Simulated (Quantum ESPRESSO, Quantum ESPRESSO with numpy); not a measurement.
# CsH (invented, h-BN type): band edges, effective masses and transport, part 2 of 2

Wanted: the gap, valleys, effective masses and constant-relaxation-time transport of CsH (invented, h-BN type).

Quantum ESPRESSO 7.5; DFT LDA, scalar-relativistic, plane waves, PseudoDojo stringent norm-conserving pseudopotentials.

So far. Step 6 (Bands along a path): The path shows an indirect gap of 2.59 eV (valence top at H, conduction bottom between Γ and M). The least direct gap is 2.78 eV. Step 9 (Curvature at the band edges): The refined gap is 2.544 eV, 13 meV under the value on the ground-state mesh, which misses an extremum. Spin–orbit coupling is left out, and with these heavy atoms it can move the edges and change the masses.

### 10. Transport from the interpolated bands

The bands are interpolated by star functions and summed on a fine mesh. With rigid bands and one relaxation time τ, the Seebeck coefficient is free of τ and the conductivities scale with it.

This step: DFT LDA, scalar-relativistic, plane waves, PseudoDojo stringent norm-conserving pseudopotentials (Quantum ESPRESSO with numpy post-processing).

This step gave:

```
hole density-of-states mass at 300 K     : 3.44 m_e, all valleys
electron density-of-states mass at 300 K : 14.7 m_e, all valleys; rough where light
gap used                                 : 2.544 eV
```

Rigid bands, constant relaxation time; rows that the mesh does not resolve are left out; y agrees with x. Transport, by row, the first 40 of 48 rows:

```csv
T (K),"doping (cm^-3, + holes)",mu - E_VBM (eV),S x (uV/K),S z (uV/K),sigma/tau x (1/(Ω m s)),sigma/tau z (1/(Ω m s)),kappa_e/tau x (W/(m K s)),kappa_e/tau z (W/(m K s)),S² sigma/tau x (W/(m K² s)),S² sigma/tau z (W/(m K² s)),"R_H, B along z (cm³/C)",Lorenz number (1e-8 V²/K²),conductivity mass (m_e),minority/majority carriers,mean S with tau ~ 1/DOS (uV/K)
300,-1.00e21,2.543,-205.7,-185.4,1.95e19,1.06e19,7.73e13,5.89e13,8.25e11,3.66e11,9.46e-4,1.43,1.7,3.00e-44,-201.4
300,-3.00e20,2.506,-309.7,-280.6,5.92e18,3.52e18,2.27e13,1.74e13,5.68e11,2.78e11,0.00258,1.36,1.65,4.20e-43,-294.4
300,-1.00e20,2.477,-404.3,-373,1.98e18,1.21e18,7.54e12,5.79e12,3.24e11,1.69e11,0.00727,1.35,1.63,4.00e-42,-385.4
300,-3.00e19,2.445,-508,-475.9,5.94e17,3.68e17,2.26e12,1.73e12,1.53e11,8.34e10,0.0237,1.34,1.63,4.50e-41,-487.7
300,-1.00e19,2.416,-602.7,-570.3,1.98e17,1.23e17,7.53e11,5.78e11,7.20e10,4.01e10,0.0706,1.34,1.63,4.10e-40,-582
300,-3.00e18,2.385,-706.4,-674,5.95e16,3.70e16,2.26e11,1.73e11,2.97e10,1.68e10,0.235,1.34,1.63,4.60e-39,-685.6
300,-1.00e18,2.357,-801.1,-768.6,1.98e16,1.23e16,7.53e10,5.78e10,1.27e10,7.29e9,0.703,1.34,1.63,4.10e-38,-780.3
300,-1.00e17,2.297,-999.5,-967,1.98e15,1.23e15,7.53e9,5.78e9,1.98e9,1.15e9,7.03,1.34,1.63,4.10e-36,-978.7
300,1.00e17,0.1907,846.1,855.9,1.28e15,4.59e15,6.69e9,2.69e10,9.13e8,3.36e9,59.4,1.88,1.18,4.10e-36,794.5
300,1.00e18,0.1311,647.7,657.5,1.28e16,4.59e16,6.69e10,2.69e11,5.35e9,1.98e10,5.94,1.88,1.18,4.10e-38,596.1
300,3.00e18,0.1026,553.1,563,3.82e16,1.38e17,2.01e11,8.08e11,1.17e10,4.36e10,1.98,1.88,1.18,4.50e-39,501.6
300,1.00e19,0.0711,449.8,459.7,1.27e17,4.58e17,6.70e11,2.70e12,2.58e10,9.69e10,0.593,1.89,1.19,4.00e-40,398.4
300,3.00e19,0.0416,356.2,366.3,3.80e17,1.37e18,2.01e12,8.11e12,4.83e10,1.84e11,0.197,1.9,1.19,4.30e-41,305.4
300,1.00e20,0.0069,256.2,266.8,1.25e18,4.55e18,6.74e12,2.73e13,8.22e10,3.24e11,0.0586,1.93,1.2,3.30e-42,207
300,3.00e20,-0.0314,171.5,183.3,3.62e18,1.35e19,2.03e13,8.34e13,1.06e11,4.52e11,0.019,2,1.23,2.50e-43,125.8
300,1.00e21,-0.0917,95.1,109.6,1.07e19,4.31e19,6.51e13,2.77e14,9.69e10,5.17e11,0.00481,2.11,1.31,7.40e-45,60.1
600,-1.00e21,2.496,-244.1,-267.5,1.72e19,1.01e19,1.08e14,1.01e14,1.03e12,7.22e11,0.00274,1.18,1.9,5.50e-22,-278.8
600,-3.00e20,2.428,-349.4,-368.2,5.25e18,3.08e18,3.17e13,3.03e13,6.41e11,4.17e11,0.00829,1.15,1.87,6.80e-21,-380.2
600,-1.00e20,2.369,-444.5,-461.9,1.76e18,1.03e18,1.05e13,1.01e13,3.47e11,2.20e11,0.0242,1.14,1.86,6.40e-20,-474.1
600,-3.00e19,2.307,-548.4,-565.4,5.28e17,3.10e17,3.14e12,3.03e12,1.59e11,9.90e10,0.0799,1.14,1.86,7.10e-19,-577.6
600,-1.00e19,2.25,-643.2,-659.9,1.76e17,1.03e17,1.05e12,1.01e12,7.28e10,4.50e10,0.239,1.14,1.86,6.40e-18,-672.1
600,-3.00e18,2.187,-746.9,-763.7,5.28e16,3.10e16,3.14e11,3.03e11,2.95e10,1.81e10,0.796,1.14,1.86,7.20e-17,-775.9
600,-1.00e18,2.131,-841.6,-858.3,1.76e16,1.03e16,1.05e11,1.01e11,1.25e10,7.62e9,2.39,1.14,1.86,6.50e-16,-870.5
600,-1.00e17,2.011,-1040,-1057,1.76e15,1.03e15,1.05e10,1.01e10,1.90e9,1.15e9,23.9,1.14,1.86,6.50e-14,-1069
600,1.00e17,0.4411,936.5,951.9,1.06e15,4.25e15,9.98e9,4.26e10,9.28e8,3.85e9,47,1.64,1.33,6.50e-14,891.9
600,1.00e18,0.322,738.1,753.5,1.06e16,4.25e16,9.98e10,4.26e11,5.77e9,2.41e10,4.7,1.64,1.33,6.50e-16,693.5
600,3.00e18,0.2652,643.5,658.9,3.17e16,1.28e17,2.99e11,1.28e12,1.31e10,5.53e10,1.56,1.64,1.33,7.20e-17,598.9
600,1.00e19,0.2027,539.8,555.2,1.06e17,4.25e17,9.97e11,4.25e12,3.08e10,1.31e11,0.468,1.64,1.33,6.40e-18,495.4
600,3.00e19,0.1452,445.5,460.9,3.16e17,1.27e18,2.99e12,1.28e13,6.28e10,2.71e11,0.155,1.64,1.33,7.00e-19,401.3
600,1.00e20,0.0808,343.1,358.4,1.04e18,4.23e18,9.95e12,4.24e13,1.23e11,5.43e11,0.0457,1.64,1.34,6.10e-20,299.9
600,3.00e20,0.0178,251.9,267,3.06e18,1.26e19,2.97e13,1.26e14,1.94e11,8.96e11,0.0144,1.66,1.36,6.00e-21,211.4
600,1.00e21,-0.0648,158.7,172.2,9.43e18,4.06e19,9.64e13,4.10e14,2.38e11,1.21e12,0.00328,1.69,1.42,3.60e-22,127.7
900,-1.00e21,2.439,-261.6,-297.7,1.55e19,1.05e19,1.27e14,1.32e14,1.06e12,9.34e11,0.00484,1.03,2.03,2.20e-14,-312.7
900,-3.00e20,2.339,-367,-401.2,4.73e18,3.16e18,3.74e13,3.93e13,6.37e11,5.09e11,0.015,1,2.01,2.60e-13,-416.2
900,-1.00e20,2.252,-462.2,-495.8,1.58e18,1.05e18,1.24e13,1.31e13,3.38e11,2.59e11,0.0441,0.997,2,2.40e-12,-510.8
900,-3.00e19,2.158,-566.1,-599.5,4.76e17,3.16e17,3.72e12,3.91e12,1.52e11,1.14e11,0.146,0.995,2,2.70e-11,-614.5
900,-1.00e19,2.073,-660.8,-694.2,1.59e17,1.05e17,1.24e12,1.30e12,6.93e10,5.08e10,0.437,0.994,2,2.40e-10,-709.2
900,-3.00e18,1.98,-764.6,-797.9,4.76e16,3.16e16,3.72e11,3.91e11,2.78e10,2.01e10,1.45,0.994,2,2.70e-9,-812.9
900,-1.00e18,1.894,-859.3,-892.6,1.59e16,1.05e16,1.24e11,1.30e11,1.17e10,8.39e9,4.36,0.994,2,2.40e-8,-907.6
900,-1.00e17,1.716,-1058,-1091,1.59e15,1.05e15,1.24e10,1.31e10,1.78e9,1.25e9,43.6,0.997,2,2.40e-6,-1106
```

Mean of the diagonal. Table of Seebeck coefficient by p-type doping:

```csv
p-type doping (cm^-3),300 K (μV/K),600 K (μV/K),900 K (μV/K)
1.0e17,849,942,988
1.0e18,651,743,790
3.0e18,556,649,695
1.0e19,453,545,592
3.0e19,360,451,497
1.0e20,260,348,394
3.0e20,175,257,300
1.0e21,99.9,163,201
```

The density of states has structure finer than the step of the table below, so its rows give means over 0.2 eV, whole bins alone (the curve runs from -1.5 to 4.04 eV). Peaks (eV: height): -0.64: 6.18, 2.58: 11.0, 3.24: 3.96.

Table of density of states by energy, zero at the valence-band maximum; means over each step:

energy (eV), density of states (states/eV/cell) and a bar:
```
     -1.4        0.4 ##
     -1.2        0.7 ###
     -1.0        1.5 #######
     -0.8        3.3 ################
     -0.6        5.7 ###########################
     -0.4        4.1 ###################
     -0.2        3.5 #################
      0.0        0.7 ###
      0.2        0.0 
      0.4        0.0 
      0.6        0.0 
      0.8        0.0 
      1.0        0.0 
      1.2        0.0 
      1.4        0.0 
      1.6        0.0 
      1.8        0.0 
      2.0        0.0 
      2.2        0.0 
      2.4        0.0 
      2.6        6.4 ##############################
      2.8        4.1 ###################
      3.0        2.3 ###########
      3.2        2.6 ############
      3.4        1.8 #########
      3.6        1.3 ######
      3.8        1.0 #####
```

Settings: bands on 18×18×10 points, 1435 star functions (5 a point), sums on 99×99×72; no shift of the gap.

The thermal density-of-states mass of electrons, 15 mₑ, differs from 12 mₑ from the curvature and the valley count: higher valleys or non-parabolic bands add states within kT.

### 11. What came out

- gap: 2.544 eV, indirect
- valence-band maximum: H
- conduction-band minimum: k = (0, 0.34, 0.36)
- electron masses (mₑ): 0.801, 2.27, 6.92
- electron valleys: 12
- hole valleys: 2
- hole masses along [100], from the top branch down (mₑ): 1.9, 1.9
- hole masses along [001], from the top branch down (mₑ): 0.567, 0.567
- Seebeck coefficient at 300 K, n-type 1e19 cm⁻³ (x, y, z): -603, -603, -570 µV/K
- Seebeck coefficient at 300 K, p-type 1e19 cm⁻³ (x, y, z): 450, 450, 460 µV/K

What this shows: CsH (invented, h-BN type) has an indirect gap of 2.54 eV at this level, from H to k = (0, 0.34, 0.36), with conductivity masses of 1.6 mₑ (from the curvature) for electrons and 1.2 mₑ (thermal average) for holes. The conduction valley is strongly anisotropic: its heaviest mass is 8.6 times its lightest. The valence top is 2-fold degenerate, so holes have several branches whose masses depend on direction. At 1e20 cm⁻³ and 300 K the power factor over τ is larger for electrons, by a factor of 1.7; equal relaxation times are assumed, which favours heavy bands. Between 1e17 and 1e18 cm⁻³ the Seebeck coefficient of holes falls by 198 µV/K, the (k/e) ln 10 = 198 µV/K a decade of a non-degenerate gas. At 300 K and 1e18 cm⁻³ the electrons give a Lorenz number of 1.34e-8 V²/K², against 1.86e-8 for one parabolic band: bands that are flat along one direction or narrow against kT pull it down (1.49e-8 in two dimensions). Semilocal functionals usually give gaps that are too small, and light masses that are too light along with them. Spin–orbit coupling is left out, which can shift and split bands of the heavier elements. The structure was built on a prototype and is not known to exist; its stability against other structures was not tested.

Wall times in the study that this comes from, which may hold more runs than are used here (Quantum ESPRESSO's pw.x, LDA, CsH, 4 atoms, cutoff 74 Ry), all on 4 MPI ranks of Arm Neoverse V2, shared host:

| run | k-mesh | dense mesh | runs | wall time |
| --- | --- | --- | --- | --- |
| SCF | 6×6×2 | – | 1 | 11 s |
| cell relaxation | 6×6×4 | – | 1 | 5.7 min |
| SCF | 6×6×4 | – | 1 | 17 s |
| states at fixed density | 18×18×10 | 18×18×10 | 1 | 3.3 min |
| bands at fixed density | – | – | 4 | 20 s to 1.7 min each |

Each time is that of one step. Some steps read the files of earlier runs, which need not all be listed here.

[Launcher and loader lines and one remark on files are left out of these logs.]

[Logs are printed without paths, hosts, clocks, repeated set-up lines and the standing remarks that a program may print on its own settings, such as how far it seeks lower states.]

[Hosts, paths, dates, database ids (printed as entryN), source tags and the programs' standing remarks are cut or masked in the printed files.]
